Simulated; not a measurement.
# From PBEsol to G0W0: GaSi2P (zincblende [110] superlattice) (Pm)

Wanted: the gap of GaSi2P (zincblende [110] superlattice) (Pm) with a many-body correction, and the time that it takes.

Main program and level: unnamed code; PBEsol, then G0W0 on it, plane waves, PAW.

The structure was built from a prototype and need not be the compound's stable phase.

### Step 1. The starting structure

It takes space group Pm (No. 6, monoclinic). The conventional cell has a = 5.439 Å, b = 3.846 Å, c = 7.692 Å, α = 90.00°, β = 90.00°, γ = 90.00°. Nearest to Ga lie 1 Si at 2.35 Å and 3 P at 2.36 Å. P has 1 Si at 2.35 Å and 3 Ga at 2.36 Å nearest. Nearest to Ga lie 3 P at 2.36 Å and 1 Si at 2.36 Å. P has 3 Ga at 2.36 Å and 1 Si at 2.36 Å nearest. Nearest to Si lie 3 Si at 2.35 to 2.36 Å and 1 P at 2.36 Å. Si has 3 Si at 2.35 to 2.36 Å and 1 Ga at 2.36 Å nearest. It derives from GaP. Farther neighbours are not listed.

The start is a generated structure, not a measured one.

The logs state that the PAW files were generated under PBE.

### Step 2. Relaxing the structure

The structure is relaxed first.

This step: DFT, PBEsol, plane waves, PAW; PAW set soft_1.

input.yaml

```yaml
crystal:
  lattice:
    - [3.8458194326, 0.0, 0.0]
    - [0.0, 5.43881, 0.0]
    - [0.0, 0.0, 7.6916743988]
  atoms:
    - { symbol: Ga, position: [0.0, 0.0, 0.1244626607] }
    - { symbol: P, position: [0.5, 0.25, 0.1244626607] }
    - { symbol: Ga, position: [0.5, 0.5, 0.3755373393] }
    - { symbol: P, position: [0.0, 0.75, 0.3755373393] }
    - { symbol: Si, position: [0.0, 0.0, 0.626612018] }
    - { symbol: Si, position: [0.5, 0.25, 0.626612018] }
    - { symbol: Si, position: [0.5, 0.5, 0.8755373393] }
    - { symbol: Si, position: [0.0, 0.75, 0.8755373393] }
kpoints:
  mp_grid: { grid: [6, 4, 4] }
hamiltonian:
  xc: pbesol
  pseudopotentials: { kind: paw, paw: { folder: soft_1 }, xc_functional: pbe }
scf:
  occupations: { method: fermi_dirac, width: 0.02 }
relax:
  f_tol: 0.015
  max_steps: 100
  cell: {}
```

Started as:

```
> dft run input.yaml --threads 32 --pin off --max-ram 82944MiB --backend cuda --events-out ev --progress --plain --runs-dir out --devices 1 --max-vram 78GiB
```

Numbers of over 12 decimals in the logs are rounded to 6 here.

The log of the run:

```text
The last accepted step is kept in <dir> (removed where the run ends without a failure and the disk answers)
GPUs: using 1 of 1 available (devices: 1).
Engine: dft, aarch64-unknown-linux-gnu
Pseudopotentials: kind: paw
Pseudopotential: Ga, paw, valence charge 13, recommended cutoff 420 eV (normal), soft_1/Ga.paw
Pseudopotential: P, paw, valence charge 5, recommended cutoff 420 eV (normal), soft_1/P.paw
Pseudopotential: Si, paw, valence charge 4, recommended cutoff 420 eV (normal), soft_1/Si.paw
Functional definition: PBEsol
  exchange = pbesol_x
  correlation = pbesol_c
[...]
Crystal: 8 atoms, lattice volume = 160.884 Å³
Basis set: ecut = 420 eV, 3123 PW (Γ), exchange–correlation on 54×80×108 points (8 copies of the dense FFT grid, shifted against one another)
Bands: 34, of which v1, the nominal top of the filled ones, is band 26 counted from 1 (25 counted from 0)
Symmetry: 2 space group operations
Space group: Pm (ITA 6), of the structure as read, at distance tolerance 5.4e-5 Å
k-points: 40 of 96 (time reversal used)
Non-local potential: Ga, projectors of the file, l = 0: 2, l = 1: 2, l = 2: 3, l = 3: 1
Non-local potential: P, projectors of the file, l = 0: 2, l = 1: 2, l = 2: 1
Non-local potential: Si, projectors of the file, l = 0: 2, l = 1: 2, l = 2: 1
PAW form: soft (Blöchl's): semilocal exchange-correlation on the pseudo side does not see the compensation charge
PAW frozen core: Ga, regenerated for the run's functional, and the local potential with it (the file was generated under x = pbe(κ = 0.804, μ = 0.219515), c = pbe(β = 0.066725))
PAW frozen core: P, regenerated for the run's functional, and the local potential with it (the file was generated under x = pbe(κ = 0.804, μ = 0.219515), c = pbe(β = 0.066725))
PAW frozen core: Si, regenerated for the run's functional, and the local potential with it (the file was generated under x = pbe(κ = 0.804, μ = 0.219515), c = pbe(β = 0.066725))
PAW one-centre angular grid: Ga, 590 points (default); XC on 64 Gauss nodes
PAW one-centre angular grid: P, 110 points (default); XC on 64 Gauss nodes
PAW one-centre angular grid: Si, 110 points (default); XC on 64 Gauss nodes
Initial density: superposition of atomic densities (chi_scale 0.1, normalization cell, long waves kept (reshape's long-wave potential 0.06 eV rms))
Initial wavefunctions: pseudopotential atomic-orbital guess
[...]
Functional: x = pbesol(κ = 0.804, μ = 0.123457), c = pbesol(β = 0.046)
SCF iter   1: F=—  HF=-11454.583422 eV  |F-HF|=—  |Δ(HF+E_count)|=         —  Δρ=4.51e-2  dr2=3.06e0  ethr=3.10e-3  ⟨swp⟩=9.0  Hψ=7579  notcnv=0
preconditioner: auto → Resta (q_TF=auto, 2.260 Å⁻¹)  ε∞=4.2  [insulator: Δε(μ)=1.045 eV  Ē_g=11.717 eV  σ=0.020 eV  W_gap=1.00  n_scr=32 (ndim 8)  ℏωp=21.1 eV  f_vac=0.000  D(μ)=0.00/eV (n_scr^D=0)  ε∞_Penn≈4.2]
SCF iter   2: F=—  HF=-11453.988614 eV  |F-HF|=—  |Δ(HF+E_count)|=   5.95e-1  Δρ=2.59e-2  dr2=9.26e-1  ethr=3.10e-3  ⟨swp⟩=3.1  Hψ=2161  notcnv=0  defer=80
[...]
SCF iter   9: F=-11453.756486 eV  HF=-11453.756486 eV  |F-HF|=1.25e-7  |Δ(HF+E_count)|=   7.78e-8  Δρ=6.15e-6  dr2=4.14e-8  ethr=1.17e-10  ⟨swp⟩=5.0  Hψ=5190  notcnv=0
SCF 1 converged in 9 iterations: F = -11453.756486 eV  dr2 = 4.14e-8
  greatest PAW one-centre occupation: 0.994 electrons in one spin orbital (limit 2), on the Ga atom at site 2 (counted from 0), in its partial waves of l = 2
relax step   1: F+E_penalty+E_count = -11453.75648571 eV  Δ(F+E_penalty+E_count) = +0.000e0 eV  max|allowed force component| = 7.367e-1 eV/Å  Δτ_max = 0.0000 Å  P = -0.160 GPa  Ω = 160.884 Å³  (9 SCF iters, dr2 threshold 1.00e-7 eV, accepted)
[...]
relax step   2: F+E_penalty+E_count = -11453.86954685 eV  Δ(F+E_penalty+E_count) = -1.131e-1 eV  max|allowed force component| = 3.124e-1 eV/Å  Δτ_max = 0.0847 Å  P = -0.137 GPa  Ω = 160.654 Å³  energy of the carried Pulay correction = +1.734e-5 eV  (6 SCF iters, dr2 threshold 8.00e-7 eV, accepted)
[...]
relax step   3: F+E_penalty+E_count = -11453.88297049 eV  Δ(F+E_penalty+E_count) = -1.342e-2 eV  max|allowed force component| = 3.147e-2 eV/Å  Δτ_max = 0.0157 Å  P = +0.043 GPa  Ω = 160.455 Å³  energy of the carried Pulay correction = +3.237e-5 eV  (5 SCF iters, dr2 threshold 8.00e-7 eV, accepted)
[...]
relax step   4: F+E_penalty+E_count = -11453.88376827 eV  Δ(F+E_penalty+E_count) = -7.978e-4 eV  max|allowed force component| = 1.531e-2 eV/Å  Δτ_max = 0.0074 Å  P = -0.010 GPa  Ω = 160.561 Å³  energy of the carried Pulay correction = +2.437e-5 eV  (5 SCF iters, dr2 threshold 6.19e-8 eV, accepted)
[...]
relax step   5: F+E_penalty+E_count = -11453.88390923 eV  Δ(F+E_penalty+E_count) = -1.410e-4 eV  max|allowed force component| = 2.619e-3 eV/Å  Δτ_max = 0.0043 Å  P = +0.006 GPa  Ω = 160.527 Å³  energy of the carried Pulay correction = +2.693e-5 eV  (6 SCF iters, dr2 threshold 1.46e-8 eV, accepted)
[...]
relax step   6: F+E_penalty+E_count = -11453.88387912 eV  Δ(F+E_penalty+E_count) = +3.012e-5 eV  max|allowed force component| = 2.604e-3 eV/Å  Δτ_max = 0.0000 Å  P = +0.006 GPa  Ω = 160.527 Å³  stress off target by 2.31e-2 GPa  SCF on the basis re-selected at this cell (its energy is not comparable with the rows above)  (6 SCF iters)
basis re-selected at this cell: Δ(F+E_penalty+E_count) = +3.012e-5 eV, ΔP = +0.000 GPa vs the last step (what re-selecting the basis moved, of the pressure what is left beyond the Pulay correction that the steps carried, after the strain that the cell walked since its last selection, with what the two solves' SCF thresholds leave and, on support functions, any second-order correction that the steps lacked; it is no m [...]
SCF converged after 6 iterations
Free energy (F): -11453.883879 eV
Harris-Foulkes:  -11453.883879 eV  (|F-HF|=9.09e-12)
Internal energy: -11453.883879 eV  (E = F + TS)
E sigma→0 (E₀):  -11453.883879 eV
Fermi energy:    7.138386 eV
--- Per-component energies (eV) ---
  E_band       = -111.464216
  E_kinetic    = 524.222353
  E_local      = -4167.417874  (includes V_loc(G=0)·N_el)
  E_nonlocal   = -27.966749
  E_hartree    = 2410.219523
  E_xc         = -494.193468
  E_vxc        = -426.148123  (∫ρ·V_xc dr)
  E_paw        = -6980.713016  (= ΣΔE_a)
  E_vpaw       = -834.592332  (= ΣTr[D̂ρ^β])
  E_aug_tail   = -0.000261  (compensation charges beyond the density's cutoff)
  E_ewald      = -2719.978781
  E_core_change = 1.944393  (= ΣΔE_core)
  E_smearing   = -0.000000  (= −TS)
  E_closure    = -0.000000  (closes the sum)
  Σ components = -11453.883879   (vs F -11453.883879, Δ=0.00e0)
--- Forces (eV/Å), atoms counted from 1 ---
  atom   1  Ga     0.00000000    -0.00055650    -0.00259269
  atom   2  P      0.00000000    -0.00010583     0.00185595
  atom   3  Ga     0.00000000    -0.00054311     0.00260408
  atom   4  P      0.00000000    -0.00008845    -0.00186566
  atom   5  Si     0.00000000    -0.00033860    -0.00007169
  atom   6  Si     0.00000000     0.00097806    -0.00012072
  atom   7  Si     0.00000000    -0.00032122     0.00003654
  atom   8  Si     0.00000000     0.00097580     0.00015422
  max |Σ_I F_I| component: 1.55e-7 eV/Å
--- Stress (GPa, compression-positive) ---
        0.023142       0.000000       0.000000
        0.000000       0.009451       0.000055
        0.000000       0.000055      -0.014578
  P = ⅓ Tr σ = 0.0060 GPa (0.060 kbar)
--- Band table (eV; the first three rows and the last of 40) ---
  k-point 0: bands = [... 22 lower, 5.3997, 6.6078, 6.7042, 6.7380, 7.5830, 7.7250, 8.8208, 9.4865, ... 4 higher]
  k-point 1: bands = [... 22 lower, 5.5512, 5.8863, 6.2223, 6.6647, 7.7429, 8.7400, 8.7713, 9.5309, ... 4 higher]
  k-point 2: bands = [... 22 lower, 5.0133, 5.3671, 6.2442, 6.5046, 7.9197, 8.4114, 9.6423, 9.7575, ... 4 higher]
  k-point 39: bands = [... 22 lower, 4.4324, 4.4324, 4.7441, 4.7441, 9.6459, 9.6459, 9.9373, 9.9373, ... 4 higher]
--- Relaxed structure (5 steps of the walk, 5 accepted, 1 SCFs on fresh bases) ---
  F+E_penalty+E_count = -11453.88387912 eV   max|allowed force component| = 2.604e-3 eV/Å   (the final SCF, on the basis selected at the relaxed cell)
  cell:  # Å, volume = 160.5274 Å³
    - [3.842155, 0.0, 0.0]
    - [0.0, 5.437517, -2.78341745298679e-6]
    - [0.0, -3.936364896790216e-6, 7.683759]
  atoms:
    - { symbol: Ga, position: [0.0, 0.010550, 0.119568] }
    - { symbol: P, position: [0.5, 0.265858, 0.126307] }
    - { symbol: Ga, position: [0.5, 0.510550, 0.381507] }
    - { symbol: P, position: [0.0, 0.765858, 0.374768] }
    - { symbol: Si, position: [0.0, -0.012435, 0.625188] }
    - { symbol: Si, position: [0.5, 0.236027, 0.627519] }
    - { symbol: Si, position: [0.5, 0.487564, 0.875887] }
    - { symbol: Si, position: [0.0, 0.736027, 0.873555] }
```

Elapsed: 3.1 s, on 1 × NVIDIA GB200 (shared by 2 runs) with 32 threads of Arm Neoverse V2, shared host; peak memory 1.1 GiB; 16 s of CPU time.

Relaxation path:

| step | energy less that of the first step (eV) | largest force component (eV/Å) | pressure (GPa) | volume (Å³) |
| --- | --- | --- | --- | --- |
| 1 | 0.0000 | 0.7367 | -0.16 | 160.88 |
| 2 | -0.1131 | 0.3124 | -0.14 | 160.65 |
| 3 | -0.1265 | 0.0315 | 0.04 | 160.46 |
| 4 | -0.1273 | 0.0153 | -0.01 | 160.56 |
| 5 | -0.1274 | 0.0026 | 0.01 | 160.53 |
| 6* | -0.1274 | 0.0026 | 0.01 | 160.53 |

Relaxation steps marked * repeat the geometry before them on a plane-wave basis chosen anew for their cell, so energy and pressure can jump there.

Forces are held to the 2 operations that the run works with; a distortion that breaks them can't arise in this run.

| cell as run | before | after | change |
| --- | --- | --- | --- |
| a (Å) | 3.846 | 3.842 | -0.1 % |
| b (Å) | 5.439 | 5.438 | -0.0 % |
| c (Å) | 7.692 | 7.684 | -0.1 % |
| volume (Å³/atom) | 20.11 | 20.07 | -0.2 % |

The atoms that moved most (Å, as changes of fractional coordinates times the final cell):

| atom | dx | dy | dz | length |
| --- | --- | --- | --- | --- |
| P2 | 0.000 | 0.086 | 0.014 | 0.087 |
| P4 | 0.000 | 0.086 | -0.006 | 0.086 |
| Si8 | 0.000 | -0.076 | -0.015 | 0.077 |
| Si6 | 0.000 | -0.076 | 0.007 | 0.076 |
| Ga3 | 0.000 | 0.057 | 0.046 | 0.073 |
| Ga1 | 0.000 | 0.057 | -0.038 | 0.069 |
| Si5 | 0.000 | -0.068 | -0.011 | 0.068 |
| Si7 | 0.000 | -0.068 | 0.003 | 0.068 |

The relaxed structure:

```cif
data_structure
_symmetry_space_group_name_H-M 'P 1'
_symmetry_Int_Tables_number 1
_cell_length_a 3.8422
_cell_length_b 5.4375
_cell_length_c 7.6838
_cell_angle_alpha 90.000
_cell_angle_beta 90.000
_cell_angle_gamma 90.000
_cell_volume 160.53
loop_
_atom_site_label
_atom_site_type_symbol
_atom_site_fract_x
_atom_site_fract_y
_atom_site_fract_z
_atom_site_occupancy
Ga1 Ga 0.00000 0.01055 0.11957 1
P2 P 0.50000 0.26586 0.12631 1
Ga3 Ga 0.50000 0.51055 0.38151 1
P4 P 0.00000 0.76586 0.37477 1
Si5 Si 0.00000 0.98756 0.62519 1
Si6 Si 0.50000 0.23603 0.62752 1
Si7 Si 0.50000 0.48756 0.87589 1
Si8 Si 0.00000 0.73603 0.87356 1
```

The program's warnings for this run: band table not solved further.

### Step 3. The PBEsol band structure

Levels along a band path and on the mesh show where this functional puts the band edges.

input.yaml

```yaml
crystal:
  lattice:
    - [3.8421553024, 0.0, 0.0]
    - [0.0, 5.4375168448, -2.7834e-06]
    - [0.0, -3.9364e-06, 7.6837588716]
  atoms:
    - { symbol: Ga, position: [0.0, 0.0105503467, 0.1195680423] }
    - { symbol: P, position: [0.5, 0.265858019, 0.1263065394] }
    - { symbol: Ga, position: [0.5, 0.5105504621, 0.3815065334] }
    - { symbol: P, position: [0.0, 0.7658579839, 0.3747682615] }
    - { symbol: Si, position: [0.0, -0.0124352107, 0.625188481] }
    - { symbol: Si, position: [0.5, 0.2360271271, 0.6275191079] }
    - { symbol: Si, position: [0.5, 0.4875643784, 0.8758866051] }
    - { symbol: Si, position: [0.0, 0.7360268935, 0.873555144] }
kpoints:
  mp_grid: { grid: [6, 4, 4] }
  band_path:
    path:
      - [0.0, 0.0, 0.0]
      - [-0.5, 0.0, 0.0]
      - [-0.5, 0.0, 0.5]
      - [0.0, 0.0, 0.5]
      - [0.0, 0.0, 0.0]
      - [0.0, -0.5, 0.5]
      - [-0.5, -0.5, 0.5]
      - [-0.5, 0.0, 0.0]
      - [-0.5, -0.5, 0.0]
      - [0.0, -0.5, 0.0]
      - [0.0, 0.0, 0.0]
    npoints: 10
hamiltonian:
  xc: pbesol
  pseudopotentials: { kind: paw, paw: { folder: soft_1 }, xc_functional: pbe }
scf:
  occupations: { method: fermi_dirac, width: 0.02 }
  n_extra_bands: 6
output:
  eigenvalues: true
  forces: true
  stress: true
```

The log of the run:

```text
Warning: the atoms were moved onto the symmetric positions of the space group found under crystal.symmetry.tolerance 1.0e-5 (fractional; no operation is sought that the atoms, as they stand in a round, miss by more than twice it, and no atom is moved by as much as it), and the run uses the moved positions. Before a round's move an operation carried an atom to 3.85e-6 Å from where it should land, the largest such dist [...]
[...]
GPUs: using 1 of 1 available (devices: 1).
[...]
device memory: the entry about to start is reckoned to put 3.2 GiB on a device that reports 113.6 GiB free (of which the cap on the GPU budget leaves the run 78.0 GiB)
GPU FFT provider: cuFFT
GPU libraries: cuBLAS 13.8.1, cuFFT 12.4.0, cuSOLVER 12.3.2
GPU matrix products: emulated (plane waves: as basis.precision tells), large ones in fixed point in workspaces of 1.00 GiB
Crystal: 8 atoms, lattice volume = 160.527 Å³
Basis set: ecut = 420 eV, 3115 PW (Γ), exchange–correlation on 54×80×108 points (8 copies of the dense FFT grid, shifted against one another)
Bands: 32, of which v1, the nominal top of the filled ones, is band 26 counted from 1 (25 counted from 0)
Symmetry: 4 space group operations
[...]
k-points: 36 of 96 (time reversal used)
[...]
GPU buffer pool allocated for 58320 grid points (all kernels)
GPU transforms: local potential and band sums: pruned to the plane-wave sphere, on 25×40×54
[...]
SCF iter   1: F=—  HF=-11454.711657 eV  |F-HF|=—  |Δ(HF+E_count)|=         —  Δρ=4.52e-2  dr2=3.08e0  ethr=3.10e-3  ⟨swp⟩=8.9  Hψ=6550  notcnv=0
[...]
SCF iter   8: F=-11453.883879 eV  HF=-11453.883879 eV  |F-HF|=3.59e-8  |Δ(HF+E_count)|=   1.11e-6  Δρ=5.38e-6  dr2=3.74e-8  ethr=1.92e-10  ⟨swp⟩=15.0  Hψ=6346  notcnv=0
SCF 1 converged in 8 iterations: F = -11453.883879 eV  dr2 = 3.74e-8
[...]
NSCF: frozen V_eff on 101 k-points, pencils in batches of 32, up to order 144
SCF converged after 8 iterations
Free energy (F): -11453.883879 eV
[...]
Internal energy: -11453.883879 eV  (E = F + TS)
E sigma→0 (E₀):  -11453.883879 eV
Fermi energy:    7.138370 eV
[...]
--- Forces (eV/Å), atoms counted from 1 ---
  atom   1  Ga    -0.00000000    -0.00054783    -0.00261128
  atom   2  P      0.00000000    -0.00010677     0.00186355
  atom   3  Ga    -0.00000000    -0.00054783     0.00261128
  atom   4  P      0.00000000    -0.00010677    -0.00186355
  atom   5  Si    -0.00000000    -0.00030775    -0.00002986
  atom   6  Si     0.00000000     0.00098361    -0.00013235
  atom   7  Si    -0.00000000    -0.00030775     0.00002986
  atom   8  Si    -0.00000000     0.00098361     0.00013235
  max |Σ_I F_I| component: 4.25e-5 eV/Å
--- Stress (GPa, compression-positive) ---
        0.023261      -0.000000      -0.000000
       -0.000000       0.009589       0.000000
       -0.000000       0.000000      -0.014428
  P = ⅓ Tr σ = 0.0061 GPa (0.061 kbar)
--- Band table (eV; the first three rows and the last of 36) ---
  k-point 0: bands = [... 22 lower, 5.3998, 6.6078, 6.7042, 6.7380, 7.5829, 7.7250, 8.8208, 9.4865, ... 2 higher]
  k-point 1: bands = [... 22 lower, 5.5512, 5.8863, 6.2223, 6.6647, 7.7428, 8.7400, 8.7712, 9.5309, ... 2 higher]
  k-point 2: bands = [... 22 lower, 5.0133, 5.3671, 6.2442, 6.5046, 7.9197, 8.4114, 9.6423, 9.7575, ... 2 higher]
  k-point 35: bands = [... 22 lower, 4.4324, 4.4324, 4.7441, 4.7441, 9.6459, 9.6459, 9.9373, 9.9373, ... 2 higher]
```

Run time: 1.7 s. Hardware: 1 × NVIDIA GB200 (shared by 2 runs) with 32 threads; peak memory 1 GiB; 5 s of CPU time.

Reading the cycles: dr2 is the Hartree energy of the density residual (eV), the measure of convergence; HF is the Harris–Foulkes estimate of the energy, which meets the free energy F at convergence.

This step gave:

| Property | Result |
| --- | --- |
| pressure | 0.006141 GPa |
| filled bands | 26 |
| gap | 0.7755 eV |
| valence top at | Γ |
| conduction bottom at | k = (0.000, -0.150, 0.000) |
| least direct gap | 0.8450 eV |

Over mesh and path the gap is 0.775 eV, from k = Γ to k = (0.000, -0.150, 0.000). The least direct gap found is 0.845 eV, at k = Γ. On the 6×4×4 mesh alone the same run gives 0.822 eV, so that mesh misses an edge of PBEsol: 0.822 − 0.775 = +0.047 eV. The program's warnings for this run: structure snapped to symmetry.

The electronic bands at the labelled points (eV, zero at the top of the highest nominally filled band):

| point | band 23 | band 24 | band 25 | band 26 | band 27 | band 28 | band 29 | band 30 |
| --- | --- | --- | --- | --- | --- | --- | --- | --- |
| Γ | -1.34 | -0.13 | -0.03 | 0.00 | 0.84 | 0.99 | 2.08 | 2.75 |
| halfway | -2.70 | -2.18 | -1.54 | -0.36 | 1.37 | 1.97 | 2.22 | 2.70 |
| Z | -2.95 | -2.95 | -1.13 | -1.13 | 0.83 | 0.83 | 0.98 | 0.98 |
| halfway | -2.99 | -2.99 | -1.75 | -1.75 | 1.14 | 1.14 | 1.51 | 1.51 |
| D | -2.86 | -2.86 | -2.38 | -2.38 | 2.03 | 2.03 | 2.08 | 2.08 |
| halfway | -2.28 | -2.20 | -1.58 | -1.55 | 1.40 | 1.41 | 3.03 | 3.44 |
| B | -1.72 | -1.37 | -0.49 | -0.23 | 1.18 | 1.67 | 2.90 | 3.02 |
| halfway | -1.19 | -0.85 | -0.52 | -0.07 | 1.00 | 2.00 | 2.03 | 2.79 |
| Γ | -1.34 | -0.13 | -0.03 | 0.00 | 0.84 | 0.99 | 2.08 | 2.75 |
| halfway | -1.51 | -1.03 | -0.65 | -0.55 | 1.22 | 1.86 | 2.14 | 2.50 |
| A | -1.59 | -1.59 | -1.32 | -1.32 | 1.88 | 1.88 | 2.66 | 2.66 |
| halfway | -1.65 | -1.65 | -1.10 | -1.10 | 2.43 | 2.43 | 2.75 | 2.75 |
| E | -2.31 | -2.31 | -1.99 | -1.99 | 2.91 | 2.91 | 3.20 | 3.20 |
| halfway | -2.68 | -2.50 | -1.69 | -1.69 | 1.56 | 1.60 | 2.40 | 2.51 |
| Z | -2.95 | -2.95 | -1.13 | -1.13 | 0.83 | 0.83 | 0.98 | 0.98 |
| halfway | -2.44 | -2.44 | -1.21 | -1.21 | 1.92 | 1.92 | 2.19 | 2.19 |
| C2 | -1.23 | -1.23 | -1.21 | -1.21 | 1.41 | 1.41 | 3.54 | 3.54 |
| halfway | -1.83 | -1.83 | -1.28 | -1.28 | 2.18 | 2.18 | 3.10 | 3.10 |
| Y2 | -1.15 | -1.15 | -0.90 | -0.90 | 1.03 | 1.03 | 1.71 | 1.71 |
| halfway | -1.47 | -1.28 | -0.74 | -0.65 | 0.82 | 1.68 | 1.87 | 2.47 |
| Γ | -1.34 | -0.13 | -0.03 | 0.00 | 0.84 | 0.99 | 2.08 | 2.75 |

(Continued in part 2 of 2.)

[Paths, hosts, dates, memory and timing lines, banners, echoed tables and standing remarks are left out of the program output.]

[Logs are printed without paths, hosts, clocks, repeated set-up lines and the standing remarks that a program may print on its own settings, such as how far it seeks lower states.]

[Runs of the session that timed out or met a known fault of the program may be left out.]

[Cells called generated may have been cut or substituted from an entry of the Crystallography Open Database or the Materials Project.]

[Hosts, paths, dates, database ids (printed as entryN), source tags and the programs' standing remarks are cut or masked in the printed files.]

[Where an RPA ε∞ is given, it is that of the G0W0 mesh and is not shown converged in it. Names of k-points follow the symmetry that the program found, which can be lower than the space group named. Band edges on a path are those of the sampled points; other points can move an edge, and change direct to indirect where valleys lie close.]

[Hybrid gaps are those of their k-mesh and are not shown converged in it.]
